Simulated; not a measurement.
Entries from a set of simulations; values are calculated unless marked as measured.

```json
{"subject": "F-GeGe-F chair monolayer in a perpendicular field", "lattice_ang": [[4.2454, 0.0, 0.0], [-2.1227, 3.6766, 0.0], [0.0, 0.0, 22.1335]], "atoms": [["F", 0.6667, 0.3333, 0.4066], ["Ge", 0.6667, 0.3333, 0.4866], ["Ge", 0.3333, 0.6667, 0.5134], ["F", 0.3333, 0.6667, 0.5934]], "method": "plane-wave DFT, PBE-D3(BJ), built-in PAW (and 1 further level or step)", "program": "unnamed code", "settings_of_one_run": "cutoff 420 eV, 12×12×1 k-mesh, smearing width 0.02585 eV, 1 layers, stack F-GeGe-F chair monolayer, PAW set soft 2", "cost": "4 runs, 5.3 min in all on 2 threads of Intel Xeon at 2.50GHz (Skylake/Cascade Lake), shared host (the runs of this entry)", "notes": "The program’s warnings: xc potential rough in thin density. Spin-orbit coupling is left out.", "results": {"gap_without_field": "none", "work_function_upper_face": "7.06 eV", "equivalent_conductor_thickness_atoms_held": "3.44 Å"}}
```

[Logs are printed without paths, hosts, clocks, repeated set-up lines and the standing remarks that a program may print on its own settings, such as how far it seeks lower states.]

[Hosts, paths, dates, database ids (printed as entryN), source tags and the programs' standing remarks are cut or masked in the printed files.]

[Maps of the electrostatic potential energy from the program leave out the sawtooth potential of an applied field or a dipole correction, so their vacuum need not be flat; planar profiles and work functions include it.]
